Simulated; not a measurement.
# From PBE to G0W0: SiSe2 (1T monolayer), part 2 of 2

How far does one-shot GW move the PBE gap of SiSe2 (1T monolayer)?

PBE, then G0W0 on it, plane waves, PAW. Known limits of the many-body steps: not at the basis limit; coarse mesh for a sheet; no spin-orbit coupling.

So far. Step 3 (Bands along the symmetry lines): The gap is indirect, with the least direct gap 0.61 eV higher.

### Step 4. G0W0 on the 6×6×1 mesh

Now the one-shot GW correction: screening in the RPA, then the self-energy of the levels asked for. This step takes PAW set soft_1 files.

This step: G0W0 on PBE, plane waves, PAW; PAW set soft_1.

The input, input.yaml:

```yaml
crystal:
  lattice:
    - [3.5082383166, 0.0, 0.0]
    - [-1.7541191583, 3.0382235047, 0.0]
    - [0.0, 0.0, 28.9]
  atoms:
    - { symbol: Si, position: [0.0, 0.0, 0.5] }
    - { symbol: Se, position: [0.3333333333, 0.6666666667, 0.5496987747] }
    - { symbol: Se, position: [0.6666666667, 0.3333333333, 0.4503012253] }
  periodic: [true, true, false]
kpoints:
  mp_grid: { grid: [6, 6, 1] }
hamiltonian:
  xc: pbe
  pseudopotentials: { kind: paw, paw: { folder: soft_1 } }
scf:
  occupations: { method: fixed }
  convergence: { dr2_threshold: 1.0e-10 }
gw:
  n_empty_bands: 597
  ecut_chi: 90.0
  qp_bands: [v2, c2]
  qp_kpoints: band_edges
  screening: { model: contour_deformation }
```

Launch:

```
dft run input.yaml --threads 4 --pin off --max-ram 17510MiB --backend cpu --events-out ev --progress --plain --runs-dir out
```

Numbers of over 12 decimals in the logs are rounded to 6 here.

The program printed:

```text
[...]
Crystal: 3 atoms, lattice volume = 308.040 Å³
Basis set: ecut = 420 eV, 5971 PW (Γ)
Bands: 22, of which v1, the nominal top of the filled ones, is band 18 counted from 1 (17 counted from 0)
Symmetry: 12 space group operations
[...]
k-points: 7 of 36
[...]
SCF iter  10: F=-11574.962369 eV  HF=-11574.962369 eV  |F-HF|=1.64e-11  |Δ(HF+E_count)|=   1.13e-9  Δρ=7.67e-8  dr2=6.94e-11  ethr=1.00e-12  ⟨swp⟩=14.9  Hψ=1102  notcnv=0
SCF 1 converged in 10 iterations: F = -11574.962369 eV  dr2 = 6.94e-11
[...]
G₀W₀ screening: q 1/7
[... further progress lines ...]
SCF converged after 10 iterations
Free energy (F): -11574.962369 eV
[...]
Internal energy: -11574.962369 eV  (E = F + TS)
E sigma→0 (E₀):  -11574.962369 eV
Fermi energy:    -5.658350 eV
[...]
--- Band table (eV; the first three rows and the last of 7) ---
  k-point 0: bands = [... 14 lower, -6.1649, -6.1649, -5.9700, -5.9700, -3.4214, -2.1630, -1.3238, -1.3238]
  k-point 1: bands = [... 14 lower, -7.2893, -7.2475, -6.9131, -5.6583, -2.9504, -1.5428 (-1.5428°), -0.6946, -0.3417]
  k-point 2: bands = [... 14 lower, -8.6443, -8.2059, -6.6957, -6.0335, -4.4746, -1.1786, -0.7063, 0.1492]
  k-point 6: bands = [... 14 lower, -10.3674, -9.9419, -6.8620, -6.8620, -3.6133, -0.1435, -0.1435, 0.8923]
  ° read free of the cell's end (the report's vacuum.weakly_bound_levels)
--- G₀W₀: contour deformation, 8 samples at zero and on the imaginary axis and 2 off it, 36 q-points, 597 empty bands' worth ---
  eigenvalues of the whole cell's RPA ε∞ on this k-mesh (on a slab, of 1 + 4πα/V) = 1.1686, 3.3581, 3.3581; static W/v taken at q = 0 is 0.504672
  bands read: the sum over 615 bands ends inside a degenerate multiplet in 1 slot, whose members it reads at an even weight; the widest, k=0: bands 615 to 616 (counted from 1) at 1/2 each
  gw.qp_kpoints: band_edges: 5 of 7 stored k-points solved, in 1 pass; an edge of the gap read off the rows below is read off those points alone
    valence top: of the k-points left out ik 4 came nearest to being solved in a further pass, in band 18 (counted from 1, as in the quasiparticle table): it holds the edge there only if its correction is more favourable than any solved in that band by at least 0.666 eV; those differ by 0.112 eV
    conduction bottom: of the k-points left out ik 5 came nearest to being solved in a further pass, in band 19 (counted from 1, as in the quasiparticle table): it holds the edge there only if its correction is more favourable than any solved in that band by at least 1.407 eV; those differ by 0.149 eV
    ik  band        ε_KS         Σx   Σc(E_QP)       V_xc       Z   E_QP_lin       E_QP  E_QP is
     0    17     -5.9700   -17.2885     1.3388   -15.3594  0.7345    -6.5725    -6.5603  root
     0    18     -5.9700   -17.2885     1.3388   -15.3594  0.7345    -6.5725    -6.5603  root
     0    19     -3.4214   -10.2049    -3.4350   -14.2243  0.7598    -2.8297    -2.8370  root
     0    20     -2.1630    -8.8311    -4.0359   -13.4601  0.7595    -1.5597    -1.5699  root
     1    17     -6.9131   -16.5407     2.0685   -13.6998  0.7221    -7.7139    -7.6856  root
     1    18     -5.6583   -17.5543     1.3219   -15.6314  0.7388    -6.2703    -6.2593  root
     1    19     -2.9504   -10.2402    -3.6375   -14.4214  0.7392    -2.3981    -2.4067  root
     1    20     -1.5428    -7.6150    -3.7094   -11.8420  0.7674    -1.0198    -1.0251  root
     2    17     -6.6957   -16.9043     1.9402   -14.2264  0.7197    -7.4528    -7.4333  root
     2    18     -6.0335   -17.3592     1.4725   -15.2662  0.7328    -6.6679    -6.6539  root
     2    19     -4.4746    -9.5894    -3.2165   -13.2766  0.7502    -3.9983    -4.0040  root
     2    20     -1.1786    -7.4013    -3.9858   -11.8823  0.7600    -0.6773    -0.6833  root
     3    17     -6.8098   -16.7358     1.9169   -14.1006  0.7144    -7.5448    -7.5281  root
     3    18     -6.2546   -17.2961     1.5648   -15.1002  0.7321    -6.9036    -6.8857  root
     3    19     -5.1681    -9.5436    -2.9830   -12.9615  0.7532    -4.7288    -4.7332  root
     3    20     -1.4292    -7.6928    -4.0317   -12.2168  0.7697    -0.9278    -0.9369  root
     6    17     -6.8620   -16.9054     1.9197   -14.2834  0.7148    -7.5793    -7.5642  root
     6    18     -6.8620   -16.9054     1.9197   -14.2834  0.7148    -7.5793    -7.5642  root
     6    19     -3.6133    -9.7433    -3.3818   -13.6281  0.7411    -3.1024    -3.1104  root
     6    20     -0.1435    -7.4819    -4.1991   -12.1899  0.7434     0.3747     0.3653  root
```

It took 4.6 min on 4 threads of Arm Neoverse V1, shared host; peak memory 3.7 GiB.

This step gave:

```
bands summed                                 : 615
plane waves in the screening matrix          : 615
q-points in the mesh                         : 36
G0W0 gap on the mesh                         : 1.526 eV
k of the valence top                         : 0, 0.1667, 0
k of the conduction bottom                   : 0, -0.5, 0
starting gap on the mesh                     : 0.4903 eV
Z at the valence top                         : 0.7388
Z at the conduction bottom                   : 0.7532
least direct G0W0 gap on the computed points : 2.153 eV
```

The gap on the mesh goes from 0.49 eV to 1.53 eV, a correction of +1.04 eV. Between the two edge states, bare exchange in place of the xc potential would open the gap by 5.34 eV, and correlation takes back 4.30 eV.

Limits: finite bands, cutoff and mesh; coarse mesh for a sheet; no spin-orbit coupling. v1 is the top filled band, c1 the lowest empty one. The levels before and after the correction (eV, zero at the valence-band top of each column):

```
           conduction bottom  valence top
Kohn-Sham               0.49         0.00
     G0W0               1.53         0.00
```

```
                    level  occupation  energy (eV)
Kohn-Sham  (0 0.167 0) v2           2       -1.255
Kohn-Sham  (0 0.167 0) v1           2        0.000
Kohn-Sham  (0 0.167 0) c1           0        2.708
Kohn-Sham  (0 0.167 0) c2           0        4.116
Kohn-Sham   (0 -0.5 0) v2           2       -1.151
Kohn-Sham   (0 -0.5 0) v1           2       -0.596
Kohn-Sham   (0 -0.5 0) c1           0        0.490
Kohn-Sham   (0 -0.5 0) c2           0        4.229
     G0W0  (0 0.167 0) v2           2       -1.426
     G0W0  (0 0.167 0) v1           2        0.000
     G0W0  (0 0.167 0) c1           0        3.853
     G0W0  (0 0.167 0) c2           0        5.234
     G0W0   (0 -0.5 0) v2           2       -1.269
     G0W0   (0 -0.5 0) v1           2       -0.626
     G0W0   (0 -0.5 0) c1           0        1.526
     G0W0   (0 -0.5 0) c2           0        5.322
```

The parts of the quasiparticle energy at the two band edges (eV; QP = start + Σx + Σc − Vxc):

```
 run               edge  start      Σx     Σc     Vxc     Z     QP
G0W0        valence top  -5.66  -17.55   1.32  -15.63  0.74  -6.26
G0W0  conduction bottom  -5.17   -9.54  -2.98  -12.96  0.75  -4.73
```

The mesh misses an edge: the PBE gap is 0.49 eV on it and 0.48 eV over path and its own mesh together. Taking the shift of +1.04 eV as rigid gives 1.51 eV for the zone.

### Step 5. Spin-orbit coupling

The many-body steps leave out spin-orbit coupling, so its effect is taken from a two-component run, with twice the bands.

This step: DFT, PBE with spin-orbit coupling, plane waves, PAW; PAW set soft_1.

The input, input.yaml:

```yaml
crystal:
  lattice:
    - [3.5082383166, 0.0, 0.0]
    - [-1.7541191583, 3.0382235047, 0.0]
    - [0.0, 0.0, 28.9]
  atoms:
    - { symbol: Si, position: [0.0, 0.0, 0.5] }
    - { symbol: Se, position: [0.3333333333, 0.6666666667, 0.5496987747] }
    - { symbol: Se, position: [0.6666666667, 0.3333333333, 0.4503012253] }
  periodic: [true, true, false]
kpoints:
  mp_grid: { grid: [9, 9, 1] }
  band_path:
    path:
      - [0, 0, 0]
      - [0.5, 0, 0]
      - [0.3333333333333, 0.3333333333333, 0]
      - [0, 0, 0]
    npoints: 10
hamiltonian:
  xc: pbe
  pseudopotentials: { kind: paw_fr, paw: { folder: soft_1 } }
scf:
  occupations: { method: fermi_dirac, width: 0.02 }
  n_extra_bands: 10
magnetization:
  noncollinear: true
  spin_orbit: true
output:
  eigenvalues: true
  forces: true
  stress: true
```

The program printed:

```text
[...]
non-collinear run that drives no moment, with spin-orbit: no starting moment large enough to seed its density (crystal.atoms[].spin), no starting occupations that ask for one, no magnetisation constraint and no magnetic field, so the semilocal B_xc is pinned to zero
Crystal: 3 atoms, lattice volume = 308.040 Å³
Basis set: ecut = 420 eV, 5971 PW (Γ), exchange–correlation on 48×48×400 points (8 copies of the dense FFT grid, shifted against one another)
Bands: 46, of which v1, the nominal top of the filled ones, is band 36 counted from 1 (35 counted from 0)
Symmetry: 12 space group operations + 12 with time reversal
[...]
k-points: 12 of 81
Projection manifold: j_resolved (fully-relativistic pseudo-atomic orbitals)
[...]
SCF iter   8: F=-11575.315581 eV  HF=-11575.315581 eV  |F-HF|=1.06e-9  |Δ(HF+E_count)|=   2.45e-7  Δρ=1.15e-6  dr2=3.21e-9  dr2_m=0.00e0 (ungated)  ethr=2.40e-10  |M|=0.00e0 ∫|m|=0.00e0 μB  |m|>n=0.0e0 m-floor=0.0e0 τ_xc=0.0e0  ⟨swp⟩=6.0  Hψ=1174  notcnv=0
SCF 1 converged in 8 iterations: F = -11575.315581 eV  dr2 = 3.21e-9
[...]
SCF converged after 8 iterations
Magnetization: |M| = 0.0000 μB,  M = (+0.0000, +0.0000, +0.0000) μB
Absolute magnetization: 0.0000 μB (∫|m|)
  site 0: m = (+0.0000, +0.0000, +0.0000) μB, |m| = 0.0000 μB  (R = 1.02 Å)
  site 1: m = (+0.0000, +0.0000, +0.0000) μB, |m| = 0.0000 μB  (R = 1.02 Å)
  site 2: m = (+0.0000, +0.0000, +0.0000) μB, |m| = 0.0000 μB  (R = 1.02 Å)
Free energy (F): -11575.315581 eV
[...]
Internal energy: -11575.315581 eV  (E = F + TS)
E sigma→0 (E₀):  -11575.315581 eV
Entropy (-TS):   -0.000000 eV (-0.000 meV/atom)
Fermi energy:    -5.372046 eV
[...]
--- Forces (eV/Å), atoms counted from 1 ---
  atom   1  Si     0.00000000     0.00000000     0.00000000
  atom   2  Se     0.00000000    -0.00000000     0.00722292
  atom   3  Se     0.00000000     0.00000000    -0.00722292
  max |Σ_I F_I| component: 1.16e-18 eV/Å
--- 2D stress c σ (N/m, compression-positive) ---
        0.036269       0.000000       0.000000
        0.000000       0.036269       0.000000
        0.000000       0.000000       0.000000
  P = ½ c Tr σ = 0.0363 N/m
--- Band table (eV; the first three rows and the last of 12) ---
  k-point 0: bands = [... 32 lower, -6.0579, -6.0579, -5.8387, -5.8387, -3.4218, -3.4218, -2.1692, -2.1692, ... 6 higher]
  k-point 1: bands = [... 32 lower, -6.5723, -6.5723, -5.6585, -5.6585, -2.7388, -2.7388, -1.7984 (-1.7984°), -1.7984 (-1.7984°), ... 6 higher]
  k-point 2: bands = [... 32 lower, -6.8380, -6.8380, -5.7540, -5.7540, -3.4670, -3.4670, -1.2662, -1.2662, ... 6 higher]
  k-point 11: bands = [... 32 lower, -6.9085, -6.9085, -6.8318, -6.8318, -3.6193, -3.6193, -0.1522, -0.1522, ... 6 higher]
  ° read free of the cell's end (the report's vacuum.weakly_bound_levels)
```

Elapsed: 33 s, on 4 threads; peak memory 1.2 GiB.

Numbers from this step:

| Property | Result |
| --- | --- |
| filled bands | 36 |
| gap | 0.4841 eV |
| valence top at | k = (0.150, 0.000, 0.000) |
| conduction bottom at | M |
| least direct gap | 1.076 eV |
| cell height | 28.9 Å |
| thickness between outer atoms | 2.873 Å |
| ionisation potential (top face) | 5.649 eV |
| electron affinity (top face) | 5.165 eV |

The gap stands +0.01 eV against PBE, no more than the change of mesh can make.

With spin-orbit coupling the PBE gap goes from 0.478 eV to 0.484 eV, a change no larger than that of the mesh.

### Step 6. What came out

| Quantity | Value |
| --- | --- |
| PBE gap | 0.48 eV, indirect |
| G0W0 gap on the mesh | 1.53 eV, from k = (0.000, 0.167, 0.000) to k = (0.000, -0.500, 0.000) |
| G0W0 gap over the zone (rigid shift) | 1.51 eV |
| with the spin-orbit change | 1.51 eV |
| GW settings | 6×6×1 mesh, 597 empty bands, screening to 90 eV, PAW set soft_1 files |
| known limits | not at the basis limit; coarse mesh for a sheet |

The correction moves the gap on the mesh from 0.49 eV to 1.53 eV (+1.04 eV): the valence edge shifts by −0.60 eV and the conduction edge by +0.43 eV on the run's own scale; in a sheet such absolute shifts are far from their band limit. Z is 0.74 and 0.75 at the edges, as usual for well-defined quasiparticles. The GW step took 4.6 min, about 104 times the 2.6 s of the PBE step. The run is at finite bands, cutoff and mesh; with a second rung (615 bands and 90 eV gave 1.53 eV, 1115 bands and 135 eV 1.59 eV), a line in one over the bands estimates the limit at 1.68 eV on this mesh. The mesh in the plane is coarse for a sheet; gap and any exciton binding can still move on denser ones.

[Paths, hosts, dates, memory and timing lines, banners, echoed tables and standing remarks are left out of the program output.]

[Logs are printed without paths, hosts, clocks, repeated set-up lines and the standing remarks that a program may print on its own settings, such as how far it seeks lower states.]

[Runs of the session that timed out or met a known fault of the program may be left out.]

[Cells called generated may have been cut or substituted from an entry of the Crystallography Open Database or the Materials Project.]

[Hosts, paths, dates, database ids (printed as entryN), source tags and the programs' standing remarks are cut or masked in the printed files.]
